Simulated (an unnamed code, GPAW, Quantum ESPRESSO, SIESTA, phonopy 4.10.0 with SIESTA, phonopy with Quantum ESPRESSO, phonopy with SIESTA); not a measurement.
# CsHgH3 (Pm-3m): zone-centre modes from displaced atoms, part 2 of 2

Aim: the zone-centre modes of CsHgH3 (Pm-3m) from the forces on displaced atoms, in more than one program.

Quantum ESPRESSO 7.5; DFT LDA, plane waves, GBRV ultrasoft pseudopotentials (first level; the others are named where they enter).

So far. Step 5 (Force constants by phonopy, Quantum ESPRESSO LDA (own …): The lowest optical mode at Γ lies at 87 cm⁻¹. Step 6 (Displaced cells, SIESTA LDA DZP): The largest force components lie between 0.015 and 0.047 eV/Å.

The structure was built from a prototype and need not be the compound's stable phase.

### Step 7. Force constants by phonopy, SIESTA LDA DZP

Level of this step: DFT LDA, numerical atomic orbitals (DZP), PseudoDojo norm-conserving pseudopotentials converted to PSML (phonopy 4.10.0 with SIESTA).

The input, phonons.py:

```python
import numpy as np
import phonopy

ph = phonopy.load('phonopy_disp.yaml', produce_fc=False, is_nac=False)
f = np.load('forces.npy')
ph.forces = f - f.mean(axis=1, keepdims=True)
ph.produce_force_constants()
ph.symmetrize_force_constants()
ph.run_qpoints([[0, 0, 0]])
print('THz', np.round(ph.qpoints.frequencies[0], 3))
ph.set_irreps([0, 0, 0], degeneracy_tolerance=0.05)
ph.show_irreps()
```

The run is started by

```bash
> python phonons.py
```

Output:

```text
THz [-0.    -0.     0.     2.28   2.28   2.28  16.783 16.783 16.783 22.979
 22.979 22.979 27.74  27.74  27.74 ]

-------------------------------
  Irreducible representations
-------------------------------
q-point: [0. 0. 0.]
Point group: m-3m
Point group at q-point: m-3m

Original rotation matrices:

     1         2         3         4         5         6
 --------  --------  --------  --------  --------  --------
  1  0  0  -1  0  0   0 -1  0   0  1  0  -1  0  0   1  0  0
  0  1  0   0 -1  0   1  0  0  -1  0  0   0 -1  0   0  1  0
  0  0  1   0  0 -1   0  0  1   0  0 -1   0  0  1   0  0 -1

     7         8         9        10        11        12
 --------  --------  --------  --------  --------  --------
  0  1  0   0 -1  0   1  0  0  -1  0  0   0 -1  0   0  1  0
 -1  0  0   1  0  0   0 -1  0   0  1  0  -1  0  0   1  0  0
  0  0  1   0  0 -1   0  0 -1   0  0  1   0  0 -1   0  0  1

    13        14        15        16        17        18
 --------  --------  --------  --------  --------  --------
 -1  0  0   1  0  0   0  1  0   0 -1  0   0  0  1   0  0 -1
  0  1  0   0 -1  0   1  0  0  -1  0  0   1  0  0  -1  0  0
  0  0 -1   0  0  1   0  0 -1   0  0  1   0  1  0   0 -1  0

    19        20        21        22        23        24
 --------  --------  --------  --------  --------  --------
  0  0  1   0  0 -1   0  0  1   0  0 -1   0  0  1   0  0 -1
  0 -1  0   0  1  0  -1  0  0   1  0  0   0  1  0   0 -1  0
  1  0  0  -1  0  0   0 -1  0   0  1  0  -1  0  0   1  0  0

    25        26        27        28        29        30
 --------  --------  --------  --------  --------  --------
  0  0 -1   0  0  1   0  0 -1   0  0  1   0  0 -1   0  0  1
  1  0  0  -1  0  0   0 -1  0   0  1  0  -1  0  0   1  0  0
  0 -1  0   0  1  0  -1  0  0   1  0  0   0  1  0   0 -1  0

    31        32        33        34        35        36
 --------  --------  --------  --------  --------  --------
  0  0 -1   0  0  1   0  1  0   0 -1  0   1  0  0  -1  0  0
[...]
37        38        39        40        41        42
 --------  --------  --------  --------  --------  --------
[...]
43        44        45        46        47        48
 --------  --------  --------  --------  --------  --------
[...]
Transformation matrix:

 1.000  0.000  0.000
 0.000  1.000  0.000
 0.000  0.000  1.000

Rotation matrices after transformation matrix:

     E         i        C4        S4       C4^2       sgh
 --------  --------  --------  --------  --------  --------
[...]
C4        S4       C4^2       sgh       C2        sgd
 --------  --------  --------  --------  --------  --------
[...]
C4^2       sgh       C2        sgd       C3        S6
 --------  --------  --------  --------  --------  --------
[...]
C2        sgd       C3        S6        C4        S4
 --------  --------  --------  --------  --------  --------
[...]
C3        S6        C2        sgd       C3        S6
 --------  --------  --------  --------  --------  --------
[...]
C4        S4        C3        S6        C4        S4
 --------  --------  --------  --------  --------  --------
[...]
0  1  0   0 -1  0   0  0  1   0  0 -1   0  0  1   0  0 -1
  1  0  0  -1  0  0   1  0  0  -1  0  0   0 -1  0   0  1  0

    C3        S6        C2        sgd       C3        S6
 --------  --------  --------  --------  --------  --------
  0 -1  0   0  1  0  -1  0  0   1  0  0   0 -1  0   0  1  0
  0  0  1   0  0 -1   0  0  1   0  0 -1   0  0 -1   0  0  1
 -1  0  0   1  0  0   0  1  0   0 -1  0   1  0  0  -1  0  0

    C2        sgd       C3        S6        C4        S4
 --------  --------  --------  --------  --------  --------
 -1  0  0   1  0  0   0  1  0   0 -1  0   1  0  0  -1  0  0
  0  0 -1   0  0  1   0  0 -1   0  0  1   0  0 -1   0  0  1
  0 -1  0   0  1  0  -1  0  0   1  0  0   0  1  0   0 -1  0

Character table:

  1 (  -0.000): T1u
    ( 3,   0.0) ( 3, 180.0) ( 1,   0.0) ( 1, 180.0) ( 1, 180.0) ( 1,   0.0)
    ( 1,   0.0) ( 1, 180.0) ( 1, 180.0) ( 1,   0.0) ( 1, 180.0) ( 1,   0.0)
    ( 1, 180.0) ( 1,   0.0) ( 1, 180.0) ( 1,   0.0) ( 0,   0.0) ( 0,   0.0)
    ( 1, 180.0) ( 1,   0.0) ( 0,   0.0) ( 0,   0.0) ( 1,   0.0) ( 1, 180.0)
    ( 0,   0.0) ( 0,   0.0) ( 1, 180.0) ( 1,   0.0) ( 0,   0.0) ( 0,   0.0)
    ( 1,   0.0) ( 1, 180.0) ( 0,   0.0) ( 0,   0.0) ( 1,   0.0) ( 1, 180.0)
    ( 0,   0.0) ( 0,   0.0) ( 1, 180.0) ( 1,   0.0) ( 0,   0.0) ( 0,   0.0)
    ( 1, 180.0) ( 1,   0.0) ( 0,   0.0) ( 0,   0.0) ( 1,   0.0) ( 1, 180.0)

  4 (   2.280): T1u
    ( 3,   0.0) ( 3, 180.0) ( 1,   0.0) ( 1, 180.0) ( 1, 180.0) ( 1,   0.0)
    ( 1,   0.0) ( 1, 180.0) ( 1, 180.0) ( 1,   0.0) ( 1, 180.0) ( 1,   0.0)
    ( 1, 180.0) ( 1,   0.0) ( 1, 180.0) ( 1,   0.0) ( 0,   0.0) ( 0,   0.0)
    ( 1, 180.0) ( 1,   0.0) ( 0,   0.0) ( 0,   0.0) ( 1,   0.0) ( 1, 180.0)
    ( 0,   0.0) ( 0,   0.0) ( 1, 180.0) ( 1,   0.0) ( 0,   0.0) ( 0,   0.0)
    ( 1,   0.0) ( 1, 180.0) ( 0,   0.0) ( 0,   0.0) ( 1,   0.0) ( 1, 180.0)
    ( 0,   0.0) ( 0,   0.0) ( 1, 180.0) ( 1,   0.0) ( 0,   0.0) ( 0,   0.0)
    ( 1, 180.0) ( 1,   0.0) ( 0,   0.0) ( 0,   0.0) ( 1,   0.0) ( 1, 180.0)

  7 (  16.783): T1u
[...]
10 (  22.979): T2u
[...]
13 (  27.740): T1u
    ( 3,   0.0) ( 3, 180.0) ( 1,   0.0) ( 1, 180.0) ( 1, 180.0) ( 1,   0.0)
    ( 1,   0.0) ( 1, 180.0) ( 1, 180.0) ( 1,   0.0) ( 1, 180.0) ( 1,   0.0)
    ( 1, 180.0) ( 1,   0.0) ( 1, 180.0) ( 1,   0.0) ( 0,   0.0) ( 0,   0.0)
    ( 1, 180.0) ( 1,   0.0) ( 0,   0.0) ( 0,   0.0) ( 1,   0.0) ( 1, 180.0)
    ( 0,   0.0) ( 0,   0.0) ( 1, 180.0) ( 1,   0.0) ( 0,   0.0) ( 0,   0.0)
    ( 1,   0.0) ( 1, 180.0) ( 0,   0.0) ( 0,   0.0) ( 1,   0.0) ( 1, 180.0)
    ( 0,   0.0) ( 0,   0.0) ( 1, 180.0) ( 1,   0.0) ( 0,   0.0) ( 0,   0.0)
    ( 1, 180.0) ( 1,   0.0) ( 0,   0.0) ( 0,   0.0) ( 1,   0.0) ( 1, 180.0)
```

Worked out from the results:

```
highest optical zone-centre mode (no LO-TO term) : 925.3 cm⁻¹
lowest optical zone-centre mode                  : 76.04 cm⁻¹
```

No LO-TO term; unit eigenvectors of the mass-weighted matrix. The modes at Γ (shares of kinetic energy by element, %):

```
mode  frequency (cm⁻¹)  symmetry  Cs %  Hg %  H %
   1               0.0       T1u    39    60    1
   2               0.0       T1u    39    60    1
   3               0.0       T1u    39    60    1
   4              76.0       T1u    59    40    1
   5              76.0       T1u    59    40    1
   6              76.0       T1u    59    40    1
   7             559.8       T1u     2     0   98
   8             559.8       T1u     2     0   98
   9             559.8       T1u     2     0   98
  10             766.5       T2u     0     0  100
  11             766.5       T2u     0     0  100
  12             766.5       T2u     0     0  100
  13             925.3       T1u     0     0  100
  14             925.3       T1u     0     0  100
  15             925.3       T1u     0     0  100
```

The highest optical mode goes from 905 cm⁻¹ in the first level to 925 cm⁻¹ in the same cell.

### Step 8. Side by side: Quantum ESPRESSO LDA GBRV ultrasoft 40 (own cell) and SIESTA LDA DZP

Both runs label their modes, so like is set beside like.

Worked out from the results:

```
root-mean-square difference : 24.95 cm⁻¹
largest difference          : 44.35 cm⁻¹
```

Optical modes, paired by symmetry label. Frequencies side by side, by row:

```
q (reciprocal lattice)  mode  Quantum ESPRESSO LDA GBRV ultrasoft 40 (own cell) (cm⁻¹)  SIESTA LDA DZP (cm⁻¹)
                 0 0 0     4                                                     86.62                  76.04
                 0 0 0     5                                                     86.62                  76.04
                 0 0 0     6                                                     86.62                  76.04
                 0 0 0     7                                                     560.5                  559.8
                 0 0 0     8                                                     560.5                  559.8
                 0 0 0     9                                                     560.5                  559.8
                 0 0 0    10                                                     722.2                  766.5
                 0 0 0    11                                                     722.2                  766.5
                 0 0 0    12                                                     722.2                  766.5
                 0 0 0    13                                                       905                  925.3
                 0 0 0    14                                                       905                  925.3
                 0 0 0    15                                                       905                  925.3
```

The largest difference on the solved modes is 44.4 cm⁻¹, 4.9 % of the first level's highest frequency, on a mode that goes from 722 to 767 cm⁻¹.

### Step 9. Forces on displaced atoms, GPAW LDA szp(dzp)

Atomic orbitals (szp(dzp)) on a grid make a smaller and less complete basis than plane waves.

This step: DFT LDA, scalar-relativistic, numerical atomic orbitals (szp(dzp)), GPAW PAW setups (GPAW 26.7.0).

The input, forces.py:

```python
import os
import numpy as np
from ase.io import read, write
from gpaw import GPAW, FermiDirac
from glob import glob
from ase.parallel import parprint, world

def calculator(label):
    return GPAW(mode='lcao', basis='szp(dzp)', h=0.14, xc='LDA', kpts={'size': (8, 8, 8), 'gamma': True},
                occupations=FermiDirac(0.1), convergence={'density': 1e-7}, maxiter=200, txt=label + '.txt')

forces = []
for name in sorted(glob('POSCAR-*')):
    atoms = read(name, format='vasp')
    atoms.calc = calculator(name.replace('POSCAR', 'disp'))
    forces.append(atoms.get_forces())
    parprint(name, 'energy', round(atoms.get_potential_energy(), 6), 'eV  largest force', round(float(abs(forces[-1]).max()), 5), 'eV/A', flush=True)
if world.rank == 0:
    np.save('forces.npy', np.array(forces))
```

The input, POSCAR:

```
Cs Hg H 
 1.0000000000000000
     4.1699231999999986    0.0000000000000000    0.0000000000000000
     0.0000000000000000    4.1699231999999986    0.0000000000000000
     0.0000000000000000    0.0000000000000000    4.1699231999999986
 Cs  Hg  H  
   1   1   3
Direct
  0.0000000000000000  0.0000000000000000  0.0000000000000000
  0.5000000000000000  0.5000000000000000  0.5000000000000000
  0.5000000000000000  0.5000000000000000  0.0000000000000000
  0.5000000000000000  0.0000000000000000  0.5000000000000000
  0.0000000000000000  0.5000000000000000  0.5000000000000000
```

The input, displace.py:

```python
import phonopy
from phonopy.interface.calculator import read_crystal_structure, write_supercells_with_displacements

cell, info = read_crystal_structure('POSCAR', interface_mode='vasp')
ph = phonopy.Phonopy(cell, supercell_matrix=[1, 1, 1], primitive_matrix='P')
ph.generate_displacements(distance=0.01)
write_supercells_with_displacements('vasp', ph.supercell, ph.supercells_with_displacements)
ph.save('phonopy_disp.yaml')
print(len(ph.supercells_with_displacements), 'displaced supercells of', len(ph.supercell), 'atoms')
```

The run is started by

```bash
> python displace.py
> mpirun -n 4 gpaw python forces.py
```

Output:

```text
POSCAR-001 energy -11.994616 eV  largest force 0.07437 eV/A
POSCAR-002 energy -11.994896 eV  largest force 0.02318 eV/A
```

The run was cut off at its time limit.

The time allotted to this level ran out, so this level gives no phonons.

### Step 10. All levels side by side

Results are set side by side.

Optical modes at the zone centre, no LO-TO term. Levels:

```
                                            level  volume (Å³/atom)  highest (cm⁻¹)  median (cm⁻¹)  lowest optical (cm⁻¹)  imaginary modes
Quantum ESPRESSO LDA GBRV ultrasoft 40 (own cell)              14.5             905          641.3                   86.6                0
                                   SIESTA LDA DZP              14.5           925.3          663.2                     76                0
```

The highest mode spans 905.0 to 925.3 cm⁻¹ over the rows.

### Step 11. Results

| Property | Result |
| --- | --- |
| space group after relaxation | Pm-3m |
| highest and lowest optical mode, Quantum ESPRESSO LDA GBRV ultrasoft 40 (own cell) | 905 and 87 cm⁻¹ |
| highest and lowest optical mode, SIESTA LDA DZP | 925 and 76 cm⁻¹ |
| highest optical zone-centre mode (no LO-TO term) (first level) | 905.0 cm⁻¹ |

With Quantum ESPRESSO LDA the optical modes of CsHgH3 at the zone centre run from 87 to 905 cm⁻¹, so it is stable at Γ. In the first level's cell, SIESTA LDA DZP misses Quantum ESPRESSO LDA GBRV ultrasoft 40 by 2.8 % of its highest frequency (root mean square). No phonons were obtained from GPAW LDA szp(dzp). No row of the table has an imaginary mode at the zone centre; other wavevectors were not solved. These are harmonic frequencies at zero temperature: anharmonic shifts and linewidths and thermal expansion are left out. Spin-orbit coupling is left out, which can matter for the heavy elements here. In a metal the frequencies hang on the k mesh and the smearing, most of all near Kohn anomalies. The unnamed code's run uses PAW files made for PBE under another functional. The structure is a hypothetical one, built on a prototype. The electrons are smeared by 0.1 eV in the forces, which acts like an electron temperature; in a metal or semimetal, modes can move by several per cent with it and with the k mesh.

[Host names and launcher messages were left out of these logs when they were recorded.]

[Logs are printed without paths, hosts, clocks, repeated set-up lines and the standing remarks that a program may print on its own settings, such as how far it seeks lower states.]

[Hosts, paths, dates, database ids (printed as entryN), source tags and the programs' standing remarks are cut or masked in the printed files.]
